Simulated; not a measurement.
**Bi2Te3 quintuple layer monolayer in a perpendicular field**

What dipole does a perpendicular field induce in the Bi2Te3 quintuple layer monolayer, and does the gap follow? A positive field points along +c.

Program: an electronic-structure code. Level of theory: plane-wave DFT, PBE-D3(BJ), built-in PAW, in the first sound run; inputs show where later runs differ. Results are calculated unless marked as measured.

Report form: the programs' logs are mostly left out.

**1. The starting structure**

The cell holds 5 atoms: 3 Te and 2 Bi. Its edges and angles: a = 4.440 Å, b = 4.440 Å, c = 45.400 Å, α = 90.0°, β = 90.0°, γ = 120.0°. Vacuum lies along c.

Structure file:

```cif
data_structure
_symmetry_space_group_name_H-M 'P 1'
_symmetry_Int_Tables_number 1
_cell_length_a 4.4400
_cell_length_b 4.4400
_cell_length_c 45.4000
_cell_angle_alpha 90.000
_cell_angle_beta 90.000
_cell_angle_gamma 120.000
_cell_volume 775.09
loop_
_atom_site_label
_atom_site_type_symbol
_atom_site_fract_x
_atom_site_fract_y
_atom_site_fract_z
_atom_site_occupancy
Te1 Te 0.33333 0.66667 0.42070 1
Bi2 Bi 0.66667 0.33333 0.45705 1
Te3 Te 0.00000 0.00000 0.50000 1
Bi4 Bi 0.33333 0.66667 0.54295 1
Te5 Te 0.66667 0.33333 0.57930 1
```

**2. Relaxing the slab**

The starting cell is a guess, so the in-plane lattice and the atoms are relaxed first, with the slab cut off from its images along the normal.

File input.yaml:

```yaml
crystal:
  lattice:
    - [4.44, 0.0, 0.0]
    - [-2.22, 3.8451527928, 0.0]
    - [0.0, 0.0, 45.4000000022]
  atoms:
    - { symbol: Te, position: [0.3333333333, 0.6666666667, 0.4207048458] }
    - { symbol: Bi, position: [0.6666666667, 0.3333333333, 0.4570484581] }
    - { symbol: Te, position: [0.0, 0.0, 0.5] }
    - { symbol: Bi, position: [0.3333333333, 0.6666666667, 0.5429515419] }
    - { symbol: Te, position: [0.6666666667, 0.3333333333, 0.5792951542] }
  periodic: [true, true, false]
kpoints:
  mp_grid: { grid: [12, 12, 1] }
hamiltonian:
  xc: pbe
  dispersion: d3bj
scf:
  occupations: { method: fermi_dirac, width: 0.05 }
  convergence: { dr2_threshold: 1.0e-09 }
relax:
  f_tol: 0.004
  max_steps: 90
  cell: {}
output:
  write_potential: true
  write_density: true
  volumetric_format: npy
```

Command:

```console
$ dft run input.yaml --threads 4 --pin off --max-ram 6144MiB --backend cpu --events-out ev --progress --plain --runs-dir out
```

Run time: 35 s. Hardware: 4 threads of Intel Xeon 6975P-C (Granite Rapids), shared host; peak memory 1.6 GiB; 2.2 min of CPU time.

The steps of the relaxation:

| step | energy less that of the first step (eV) | largest force component (eV/Å) | volume (Å³) |
| --- | --- | --- | --- |
| 1 | 0.0000 | 0.2955 | 775.09 |
| 2 | -0.0372 | 0.2159 | 762.65 |
| 3 | -0.0530 | 0.0444 | 755.48 |
| 4 | -0.0570 | 0.0129 | 746.44 |
| 5 | -0.0571 | 0.0020 | 745.23 |
| 6* | -0.0560 | 0.0021 | 745.23 |

Relaxation steps marked * repeat the geometry before them on a plane-wave basis chosen anew for their cell, so energy and pressure can jump there.

The run keeps the 12 symmetry operations that it works with, so distortions that break them were not tested.

| cell as run | before | after | change |
| --- | --- | --- | --- |
| a (Å) | 4.440 | 4.354 | -1.9 % |
| b (Å) | 4.440 | 4.354 | -1.9 % |

The atoms that moved most (Å, along periodic axes as changes of fractional coordinates times the final cell, across vacuum about the mean position):

| atom | dx | dy | dz | length |
| --- | --- | --- | --- | --- |
| Te1 | 0.000 | 0.000 | -0.184 | 0.184 |
| Te5 | 0.000 | 0.000 | 0.184 | 0.184 |
| Bi2 | 0.000 | 0.000 | -0.097 | 0.097 |
| Bi4 | 0.000 | 0.000 | 0.097 | 0.097 |

Final coordinates:

```xyz
5
Lattice="4.3536 0.0000 0.0000 -2.1768 3.7703 0.0000 0.0000 0.0000 45.4000" Properties=species:S:1:pos:R:3
Te    0.0000    2.5136   18.9157
Bi    2.1768    1.2568   20.6534
Te    0.0000    0.0000   22.7000
Bi    0.0000    2.5136   24.7466
Te    2.1768    1.2568   26.4843
```

The lattice constant a goes from 4.440 to 4.354 Å.

**3. Single point, field 0**

A sawtooth potential applies the field, turning back in the middle of the vacuum. With the dipole correction the typed value is the field outside the slab. The induced dipole is small, so the SCF threshold is tight.

The cell differs from the one that the last finished run ended in (c 45.400 → 25.569 Å).

File input.yaml:

```yaml
crystal:
  lattice:
    - [4.3536204434, 0.0, 0.0]
    - [-2.1768102217, 3.7703459024, 0.0]
    - [0.0, 0.0, 25.5685411696]
  atoms:
    - { symbol: Te, position: [0.3333333333, 0.6666666667, 0.3519950528] }
    - { symbol: Bi, position: [0.6666666667, 0.3333333333, 0.4199570295] }
    - { symbol: Te, position: [0.0, 0.0, 0.5] }
    - { symbol: Bi, position: [0.3333333333, 0.6666666667, 0.5800429705] }
    - { symbol: Te, position: [0.6666666667, 0.3333333333, 0.6480049472] }
kpoints:
  mp_grid: { grid: [12, 12, 1] }
  band_path:
    path: [[0, 0, 0], [0.5, 0, 0], [0.33333333, 0.33333333, 0], [0, 0, 0]]
    npoints: 16
hamiltonian:
  xc: pbe
  dispersion: d3bj
scf:
  occupations: { method: fermi_dirac, width: 0.02585 }
  convergence: { dr2_threshold: 1.0e-10 }
efield:
  axis: 3
  dipole_correction: true
  ramp_position: 0.97
  ramp_width: 0.06
  amplitude: 0
output:
  dos: { projected: true, e_range: [-6, 5] }
  bader: true
  write_potential: true
  write_density: true
  volumetric_format: npy
  elf: true
```

Run time: 17 s. Hardware: 4 threads; peak memory 1.2 GiB; 68 s of CPU time.

This step gave:

| Item | Value |
| --- | --- |
| gap on the k-mesh | 1.069 eV |
| dipole along the normal | -1.53e-6 e·Å |
| gap along the path | 1.055 eV |
| smallest direct gap along the path | 1.296 eV |
| ionisation energy, upper face | 5.378 eV |
| electron affinity, upper face | 4.324 eV |
| gap, the smaller of path and mesh | 1.055 eV |

Running mean over a fixed 2.7 Å (it still follows the layers) of the planar mean; the ramp of the sawtooth is left out. Table of electron's electrostatic potential energy less the Fermi level by z:

| z (Å) | electron's electrostatic potential energy less the Fermi level (eV) |
| --- | --- |
| 3.0 | 4.82 |
| 3.5 | 4.82 |
| 4.0 | 4.82 |
| 4.5 | 4.82 |
| 5.0 | 4.81 |
| 5.5 | 4.80 |
| 6.0 | 4.76 |
| 6.5 | 4.58 |
| 7.0 | 3.91 |
| 7.5 | 3.02 |
| 8.0 | 2.26 |
| 8.5 | 0.906 |
| 9.0 | -0.914 |
| 9.5 | -3.32 |
| 10.0 | -4.79 |
| 10.5 | -5.37 |
| 11.0 | -5.39 |
| 11.5 | -4.51 |
| 12.0 | -2.86 |
| 12.5 | -1.24 |
| 13.0 | -1.10 |
| 13.5 | -2.62 |
| 14.0 | -4.31 |
| 14.5 | -5.33 |
| 15.0 | -5.41 |
| 15.5 | -4.91 |
| 16.0 | -3.59 |
| 16.5 | -1.23 |
| 17.0 | 0.694 |
| 17.5 | 2.11 |
| 18.0 | 2.93 |
| 18.5 | 3.77 |
| 19.0 | 4.53 |
| 19.5 | 4.74 |
| 20.0 | 4.80 |
| 20.5 | 4.81 |
| 21.0 | 4.82 |
| 21.5 | 4.82 |
| 22.0 | 4.82 |
| 22.5 | 4.82 |

The density of states has structure finer than the step of the table below, so its rows give means over 0.2 eV, whole bins alone (the curve runs from -6 to 2.49 eV). Peaks (eV: height): -3.74: 9.87, -2.33: 9.41, -1.56: 15.8, -1.15: 13.3, -0.60: 11.1, 1.31: 14.1, 1.83: 15.8.

The density of states by energy, zero at the Fermi level of the run, which the smearing sets inside the gap; means over each step:

| energy (eV) | density of states (states/eV a cell) |
| --- | --- |
| -5.2 | 0 |
| -5.0 | 0.775 |
| -4.8 | 2.02 |
| -4.6 | 1.87 |
| -4.4 | 1.72 |
| -4.2 | 2.07 |
| -4.0 | 2.27 |
| -3.8 | 4.24 |
| -3.6 | 3.66 |
| -3.4 | 4.92 |
| -3.2 | 4.48 |
| -3.0 | 4.71 |
| -2.8 | 4.65 |
| -2.6 | 5.54 |
| -2.4 | 5.39 |
| -2.2 | 3.94 |
| -2.0 | 2.83 |
| -1.8 | 2.49 |
| -1.6 | 5.22 |
| -1.4 | 3.62 |
| -1.2 | 6.47 |
| -1.0 | 6.66 |
| -0.8 | 5.44 |
| -0.6 | 2.87 |
| -0.4 | 0 |
| -0.2 | 0 |
| 0.0 | 0 |
| 0.2 | 0 |
| 0.4 | 0.00135 |
| 0.6 | 0.176 |
| 0.8 | 0.531 |
| 1.0 | 2.18 |
| 1.2 | 4.73 |
| 1.4 | 7.10 |
| 1.6 | 5.37 |
| 1.8 | 7.95 |
| 2.0 | 2.16 |
| 2.2 | 1.37 |

Projected DOS per atom over height of the atomic layer and energy from the Fermi level. Layers: Te Bi Te Bi Te from below.

Values in states/eV, 22 rows by 5 columns, each cell a mean:
```
0.14 0.42 0.29 0.42 0.14
1.16 1.44 0.15 1.44 1.16
1.24 1.76 0.21 1.76 1.24
0.57 1.01 0.14 1.01 0.57
0.05 0.13 0.02 0.13 0.05
0.00 0.00 0.00 0.00 0.00
0.00 0.00 0.00 0.00 0.00
0.29 0.05 0.26 0.05 0.29
1.57 0.23 1.92 0.23 1.57
1.62 0.20 2.20 0.20 1.62
1.33 0.28 1.31 0.28 1.33
0.84 0.44 0.29 0.44 0.84
1.31 0.86 0.58 0.86 1.31
1.23 0.90 0.68 0.90 1.23
0.92 0.90 0.94 0.90 0.92
0.88 0.90 0.92 0.90 0.88
0.47 0.68 0.84 0.68 0.47
0.22 0.42 0.60 0.42 0.22
0.25 0.47 0.66 0.47 0.25
0.07 0.14 0.20 0.14 0.07
0.00 0.00 0.00 0.00 0.00
0.00 0.00 0.00 0.00 0.00
```
Columns: height of the atomic layer (Å) from 9 to 16.6 (not evenly spaced); rows upwards: energy from the Fermi level (eV) from -5.96 to 2.41.

The electronic bands at the labelled points (eV, zero at the Fermi level of the run, which the smearing sets inside the gap):

| point | band 36 | band 37 | band 38 | band 39 | band 40 | band 41 | band 42 | band 43 |
| --- | --- | --- | --- | --- | --- | --- | --- | --- |
| Γ | -1.38 | -1.00 | -0.85 | -0.85 | 0.49 | 1.05 | 1.05 | 1.88 |
| halfway | -1.85 | -1.48 | -0.88 | -0.68 | 0.96 | 1.59 | 1.85 | 2.53 |
| M | -2.35 | -1.65 | -1.21 | -1.09 | 0.98 | 1.66 | 1.70 | 2.79 |
| halfway | -2.65 | -1.54 | -1.20 | -0.93 | 1.42 | 1.60 | 1.90 | 3.07 |
| K | -2.86 | -1.73 | -1.01 | -1.01 | 1.35 | 2.02 | 2.02 | 3.31 |
| halfway | -2.00 | -1.24 | -0.89 | -0.73 | 1.24 | 1.69 | 1.70 | 2.50 |
| Γ | -1.38 | -1.00 | -0.85 | -0.85 | 0.49 | 1.05 | 1.05 | 1.88 |

Electrostatic potential energy in the ca plane at fractional y = 0.333, with atoms of Bi and Te within 0.2 Å of it. With pseudopotentials it is smooth inside the atoms' cores, unlike the true potential.

Ten even steps from '0' (-34 eV) to '9' (6 eV), each cell a mean:
```
99999999999999999999988766789999999998877789
99999999999999999999986201378999999998645447
99999999999999999999973000048999999998479965
99999999999999999999872000037999999997499984
99999999999999999999973000058999999998469965
99999999999999999999986311478999999998744457
99999999999999999999988777889999999888887789
99999999999999999998889989999888988888899999
99999999999999999988889999998888888778899999
99999999999999999988889999998888888778899999
99999999999999999998889888999888998888899999
```
Columns run along c (16.0 Å, from fractional 0.07 to 0.70 of the cell; values clipped at the 3rd and 97th percentile), rows up along a (4.4 Å). Atoms in or near the plane, at fractional coordinates: Bi at (0.42, 0.67), Te at (0.65, 0.67).

Valence density in the ca plane at fractional y = 0.333, with atoms of Bi and Te within 0.2 Å of it. It is the smooth field of the valence electrons, not physical close to the nuclei.

Values in units of 1e0 e/Å³, 6 rows by 16 columns, each cell a mean:
```
0.0 0.0 0.0 0.0 0.0 0.0 0.0 0.1 0.6 0.7 0.1 0.1 0.1 0.2 0.7 0.5
0.0 0.0 0.0 0.0 0.0 0.0 0.0 0.1 3.3 3.9 0.2 0.0 0.0 0.2 6.4 3.9
0.0 0.0 0.0 0.0 0.0 0.0 0.0 0.1 2.6 3.0 0.2 0.0 0.0 0.2 4.4 2.7
0.0 0.0 0.0 0.0 0.0 0.0 0.1 0.2 0.3 0.3 0.1 0.1 0.1 0.2 0.3 0.2
0.0 0.0 0.0 0.0 0.0 0.0 0.1 0.2 0.1 0.1 0.2 0.2 0.2 0.2 0.1 0.0
0.0 0.0 0.0 0.0 0.0 0.0 0.1 0.2 0.1 0.1 0.2 0.2 0.2 0.2 0.1 0.1
```
Columns run along c (16.0 Å, from fractional 0.07 to 0.70 of the cell), rows up along a (4.4 Å). Atoms in or near the plane, at fractional coordinates: Bi at (0.42, 0.67), Te at (0.65, 0.67).

ELF in the ca plane at fractional y = 0.333, with atoms of Bi and Te within 0.2 Å of it. It is the smooth field of the valence electrons, not physical close to the nuclei.

Ten even steps from '0' (0.00) to '9' (0.72), each cell a mean:
```
00000000000000013456654455433565421235788899
00000000000000000122334555653222110147865679
00000000000000000001235422564100000257631148
00000000000000000000245322364200000257520038
00000000000000000001235422564110000257641158
00000000000000001223344556653222111147876689
00000000000000023566655444434566422235788899
00000000000000246888876432236888643344456654
00000000000001358999887421258998744444321110
00000000000001257999887421258998744444322111
00000000000000136888875432236888633334467765
```
Columns run along c (16.0 Å, from fractional 0.07 to 0.70 of the cell), rows up along a (4.4 Å). Atoms in or near the plane, at fractional coordinates: Bi at (0.42, 0.67), Te at (0.65, 0.67).

The gap is 1.05 eV, with the valence edge 5.38 eV and the conduction edge 4.32 eV under the upper vacuum level. Spin-orbit coupling, left out in this run, matters for the bands of elements this heavy.

**4. Single point, field 0.1 V/Å**

Edit input.yaml of step 3 so:

```diff
@@ -27,6 +27,4 @@
   ramp_width: 0.06
-  amplitude: 0
+  amplitude: 0.1
 output:
-  dos: { projected: true, e_range: [-6, 5] }
-  bader: true
   write_potential: true
@@ -34,2 +32 @@
   volumetric_format: npy
-  elf: true
```

Run time: 12 s. Hardware: 4 threads; peak memory 1.1 GiB.

The dipole is 0.0904 e·Å, and the gap 1.054 eV.

**5. Single point, field -0.1 V/Å**

Edit input.yaml of step 4 so:

```diff
@@ -27,3 +27,3 @@
   ramp_width: 0.06
-  amplitude: 0.1
+  amplitude: -0.1
 output:
```

The job ended after 12 s (4 threads; peak memory 1.1 GiB).

The dipole is -0.0904 e·Å, and the gap 1.054 eV.

**6. Single point, field 0.2 V/Å**

Edit input.yaml of step 5 so:

```diff
@@ -27,3 +27,3 @@
   ramp_width: 0.06
-  amplitude: -0.1
+  amplitude: 0.2
 output:
```

Run time: 12 s. Hardware: 4 threads; peak memory 1.1 GiB; 46 s of CPU time.

The dipole is 0.181 e·Å, and the gap 1.053 eV.

**7. Single point, field -0.2 V/Å**

Edit input.yaml of step 6 so:

```diff
@@ -27,3 +27,3 @@
   ramp_width: 0.06
-  amplitude: 0.2
+  amplitude: -0.2
 output:
```

Run time: 12 s. Hardware: 4 threads; peak memory 1.1 GiB; 46 s of CPU time.

The dipole is -0.181 e·Å, and the gap 1.053 eV.

**8. Atoms held, field 0.35 V/Å**

Edit input.yaml of step 7 so:

```diff
@@ -27,4 +27,6 @@
   ramp_width: 0.06
-  amplitude: -0.2
+  amplitude: 0.35
 output:
+  dos: { projected: true, e_range: [-6, 5] }
+  bader: true
   write_potential: true
@@ -32 +34,2 @@
   volumetric_format: npy
+  elf: true
```

It took 18 s on 4 threads; peak memory 1.2 GiB; 71 s of CPU time.

The dipole is 0.316 e·Å, and the gap 1.050 eV.

**9. Response, atoms held**

This step: plane-wave DFT, PBE-D3(BJ), built-in PAW; response to a field along the normal, atoms held.

The dipoles give the slope, and the difference of two potentials shows where the field is screened.

Numbers from this step:

| Property | Result |
| --- | --- |
| equivalent conductor thickness p/(ε₀AE) | 9.960 Å |
| distance between the outer atoms | 7.569 Å |

The dipole of the cell by applied field:

| applied field (V/Å) | dipole of the cell (e·Å) |
| --- | --- |
| -0.200 | -0.181 |
| -0.100 | -0.0904 |
| 0.000 | -1.5e-6 |
| 0.100 | 0.0904 |
| 0.200 | 0.181 |
| 0.350 | 0.316 |

Local field over the applied field, running mean. From the potentials at -0.1 and 0.1 V/Å; running mean over 2.5 Å. The local field over applied field by z:

| z (Å) | local field over applied field |
| --- | --- |
| 4.5 | 0.997 |
| 5.0 | 0.993 |
| 5.5 | 0.980 |
| 6.0 | 0.949 |
| 6.5 | 0.879 |
| 7.0 | 0.756 |
| 7.5 | 0.594 |
| 8.0 | 0.418 |
| 8.5 | 0.249 |
| 9.0 | 0.115 |
| 9.5 | 0.0412 |
| 10.0 | 0.0177 |
| 10.5 | 0.0165 |
| 11.0 | 0.0220 |
| 11.5 | 0.0282 |
| 12.0 | 0.0273 |
| 12.5 | 0.0228 |
| 13.0 | 0.0224 |
| 13.5 | 0.0267 |
| 14.0 | 0.0285 |
| 14.5 | 0.0230 |
| 15.0 | 0.0171 |
| 15.5 | 0.0166 |
| 16.0 | 0.0360 |
| 16.5 | 0.101 |
| 17.0 | 0.228 |
| 17.5 | 0.394 |
| 18.0 | 0.571 |
| 18.5 | 0.736 |
| 19.0 | 0.866 |
| 19.5 | 0.942 |
| 20.0 | 0.977 |
| 20.5 | 0.992 |
| 21.0 | 0.997 |

Electrons, planar mean, per unit field. Induced electron density against z:

| z (Å) | induced electron density (e/Å³ per V/Å) |
| --- | --- |
| 5 | 3.2e-5 |
| 6 | 2.5e-4 |
| 7 | 0.00149 |
| 8 | 0.00311 |
| 9 | 8.6e-4 |
| 10 | -3.5e-5 |
| 11 | -1.7e-4 |
| 12 | 2.6e-4 |
| 13 | -1.8e-4 |
| 14 | -1.8e-4 |
| 15 | 6.2e-4 |
| 16 | -4.5e-4 |
| 17 | -0.00145 |
| 18 | -0.00293 |
| 19 | -7.3e-4 |
| 20 | -1.1e-4 |
| 21 | -1.3e-5 |

The smaller of the gaps on the path and on the k-mesh, counted as 0 under 0.03 eV. Gap against applied field:

| applied field (V/Å) | gap (eV) |
| --- | --- |
| -0.200 | 1.05 |
| -0.100 | 1.05 |
| 0.000 | 1.05 |
| 0.100 | 1.05 |
| 0.200 | 1.05 |
| 0.350 | 1.05 |

By hand: between -0.1 and 0.1 V/Å the dipole changes by 0.1807 e·Å, a slope of 0.9035 e·Å²/V. A perfect conductor of thickness t has p = ε₀AEt, so t = 180.95 × 0.9035 / 16.415 = 9.96 Å (e/ε₀ = 180.95 V·Å, A in Å²).

The induced dipole is that of a conductor 9.96 Å thick.

**10. With spin-orbit coupling**

This step: plane-wave DFT, PBE, fully relativistic PAW with spin-orbit coupling.

Heavy atoms split their bands by spin-orbit coupling, so this run uses fully relativistic files and two-component states.

input.yaml, the sections that differ from step 8:

```yaml
hamiltonian:
  xc: pbe
  pseudopotentials: { kind: paw_fr }
magnetization:
  noncollinear: true
  spin_orbit: true
scf:
  occupations: { method: fermi_dirac, width: 0.02585 }
  convergence: { dr2_threshold: 1.0e-09 }
efield:
  axis: 3
  dipole_correction: true
  ramp_position: 0.97
  ramp_width: 0.06
  amplitude: 0
output:
  write_potential: true
  write_density: true
  volumetric_format: npy
# crystal, kpoints: as in step 8
```

The job ended after 91 s (4 threads; peak memory 3.6 GiB; 6 min of CPU time).

This step gave:

| Item | Value |
| --- | --- |
| energy at zero smearing | -45825.6320 eV |
| dipole along the normal | -8.23e-7 e·Å |
| gap along the path | 0.2447 eV |
| smallest direct gap along the path | 0.3601 eV |
| ionisation energy, upper face | 5.217 eV |
| electron affinity, upper face | 4.973 eV |
| gap, the smaller of path and mesh | 0.2447 eV |

The electronic bands at the labelled points (eV, zero at the Fermi level of the run, which the smearing sets inside the gap):

| point | band 75 | band 76 | band 77 | band 78 | band 79 | band 80 | band 81 | band 82 |
| --- | --- | --- | --- | --- | --- | --- | --- | --- |
| Γ | -0.45 | -0.45 | -0.27 | -0.27 | 0.09 | 0.09 | 1.05 | 1.05 |
| halfway | -0.64 | -0.64 | -0.25 | -0.25 | 0.87 | 0.87 | 1.82 | 1.82 |
| M | -0.89 | -0.89 | -0.60 | -0.60 | 0.92 | 0.92 | 2.03 | 2.03 |
| halfway | -0.89 | -0.89 | -0.58 | -0.58 | 1.32 | 1.32 | 1.85 | 1.85 |
| K | -0.72 | -0.72 | -0.70 | -0.70 | 1.40 | 1.40 | 1.91 | 1.91 |
| halfway | -0.53 | -0.53 | -0.40 | -0.40 | 1.25 | 1.25 | 1.54 | 1.54 |
| Γ | -0.45 | -0.45 | -0.27 | -0.27 | 0.09 | 0.09 | 1.05 | 1.05 |

The gap is 0.24 eV, with the valence edge 5.22 eV and the conduction edge 4.97 eV under the upper vacuum level.

(Part 1 of 2 ends here.)

[Logs are printed without paths, hosts, clocks, repeated set-up lines and the standing remarks that a program may print on its own settings, such as how far it seeks lower states.]

[Hosts, paths, dates, database ids (printed as entryN), source tags and the programs' standing remarks are cut or masked in the printed files.]

[Maps of the electrostatic potential energy from the program leave out the sawtooth potential of an applied field or a dipole correction, so their vacuum need not be flat; planar profiles and work functions include it.]

[The density of states shown here was stored with 400 of the rows of the run's finer table, so its peaks can read low, often by over a quarter, or be missed, and its means over a window can be off by a tenth or more.]
